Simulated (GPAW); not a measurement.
Consider zinc-blende (ZnSe)1-x(BeSe)x, x = 0.875.

```xyz
16
Lattice="0.0000 5.2051 5.2051 5.2051 0.0000 5.2051 5.2051 5.2051 0.0000" Properties=species:S:1:pos:R:3 pbc="T T T"
Be    5.2034   10.4026    5.2015
Se    1.3709    1.2298    1.2244
Be    7.8095    7.8088   10.4070
Se    3.9018    3.9039    1.3028
Be    2.6058    5.2121    7.8023
Se    3.9058    1.3015    3.9032
Be    5.2068    7.8089    7.8070
Se    6.5113    3.9045    3.8975
Zn    0.0057    2.5996    2.6023
Se    1.3739    3.9702    3.9717
Be    2.6052    5.2105    2.6058
Se    3.8419    6.4355    3.9770
Be    7.8051    7.7999    5.2079
Se    3.8341    3.9670    6.4398
Be    5.2064    5.1924    5.2060
Se    6.5031    6.5016    6.5082
```

Absorber: atom 2, with 3 Be at 2.21 Å and 1 Zn at 2.37 Å (distorted tetrahedral). Method: GPAW, PBE, excited-electron core hole (neutral cell), 16-atom cell with 7.4 Å between holes, 4×4×4 k points, dipole transitions, Gaussian full width 2.33 eV up to 4 eV, rising linearly to 3.5 eV at 25 eV.

What does the Se K edge look like?

Main maxima up to 26 eV above the zero (height): 4.2 eV (1.58) and 19.4 eV (0.77). A K edge sees empty p states on the absorber. 

The Se K spectrum (energy from the bottom of the conduction band, which holds the excited electron; intensity scaled to a mean of 1 over the first 20 eV):

```csv
E (eV),intensity
-2.0,0.00
-1.4,0.01
-0.8,0.04
-0.2,0.12
0.4,0.29
1.0,0.55
1.6,0.84
2.2,1.10
2.8,1.32
3.4,1.49
4.0,1.58
4.6,1.56
5.2,1.47
5.8,1.42
6.4,1.40
7.0,1.38
7.6,1.30
8.2,1.20
8.8,1.12
9.4,1.06
10.0,1.00
10.6,0.93
11.2,0.90
11.8,0.89
12.4,0.89
13.0,0.88
13.6,0.85
14.2,0.81
14.8,0.78
15.4,0.75
16.0,0.73
16.6,0.73
17.2,0.74
17.8,0.75
18.4,0.76
19.0,0.77
19.6,0.77
20.2,0.77
20.8,0.76
21.4,0.75
22.0,0.74
22.6,0.74
23.2,0.74
23.8,0.75
24.4,0.76
25.0,0.77
25.6,0.78
26.2,0.78
```

The script folds with a Gaussian, whereas the core hole's own line is a Lorentzian, so the onset is too steep and the first peak too high. Lifetime broadening is put in by hand, and intensities beyond about 20 eV depend on it and on the partial waves; weight that the partial waves miss at high energy is lost.

What the underlying runs cost (GPAW, PBE, Be7ZnSe8, 16 atoms, k-mesh 3×3×3, cutoff 400 eV), all on 4 MPI ranks of Intel Xeon Platinum 8488C (Sapphire Rapids), shared host:

| run | spectrum's k-mesh | empty bands | core hole | wall time |
| --- | --- | --- | --- | --- |
| SCF | – | – | – | 26 s |
| core-level spectrum | 4×4×4 | 145 | XCH | 2.5 min |

[Banner, clock and machine lines of the logs are left out without a mark of their own.]

[Logs are printed without paths, hosts, clocks, repeated set-up lines and the standing remarks that a program may print on its own settings, such as how far it seeks lower states.]

[Hosts, paths, dates, database ids (printed as entryN), source tags and the programs' standing remarks are cut or masked in the printed files.]

[Lists of maxima count a maximum above −3 eV only where it reaches 4 % of the highest in the window and stands out from its surroundings by 2 % of it (1.5 % where it reaches 55 %); shoulders and weaker maxima are passed over, and of the rest the first, up to two pre-edge ones and the few strongest are named.]
